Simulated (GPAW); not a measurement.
Computed results, one entry a study.

**Settings that the conductance of a Na chain with an H atom on top of one atom needs**

The cell holds 14 atoms: 13 Na and 1 H. Its edges and angles: a = 9.000 Å, b = 9.000 Å, c = 42.900 Å, α = 90.0°, β = 90.0°, γ = 90.0°. Regions: left lead, 6 atoms (6 Na); channel, 2 atoms (1 Na and 1 H); right lead, 6 atoms (6 Na). Vacuum lies along a and b. The structure is stacked along c, and the current runs across the ab planes.

| Quantity | Value |
| --- | --- |
| method | GPAW LCAO, PAW setups; Landauer transmission from Green's functions with principal layers (ASE), zero bias (and 1 further level or step) |
| program | GPAW 26.7.0 |
| settings of one run | DZP basis, LDA, grid spacing 0.2 Å, smearing width 0.1 eV, energies (-3, 3, 0.075) eV, broadening 0.0001 eV, 1×1×2 SCF mesh, 9 k-points along the leads, period 13.2 Å, temperature 300 K, bias (0.1, 0.2, 0.5, 1, 1.5, 2) V |
| cost | 16 runs, 20 min in all on 2 threads of Arm Neoverse V2, shared host (the runs of this entry) |
| notes | The geometry was built from estimated bond lengths and not relaxed, so the numbers describe this model structure. The currents use the zero-bias T(E) throughout, which holds only while the bias is small against the distance to the nearest feature. Within about eight thermal energies of the Fermi level ln T(E) bends sharply from one computed energy to the next, or the lead’s channel count changes, so the thermal averages, above all the thermopower, rest on an interpolation that may be rough. |
| conductance at the base settings | 0.0102 G₀ |
| range over the k-points along the junction cell (1 to 6) | 0.00895 to 0.0102 G₀ |
| range over the smearing (0.01 to 0.4 eV) | 0.0102 to 0.0176 G₀ |
| range over the k-points along the lead (2 to 30) | 0.0102 to 0.0102 G₀ |
| range over the width of the vacuum box (5 to 13 Å) | 0.00329 to 0.379 G₀ |

At the base settings the conductance, averaged at 300 K, is 0.0102 G₀. In the k-points along the junction cell, 2 already gives the conductance within 3 % of the finest value tried; currents at finite bias may need more.

[Hosts, paths, dates, database ids (printed as entryN), source tags and the programs' standing remarks are cut or masked in the printed files.]
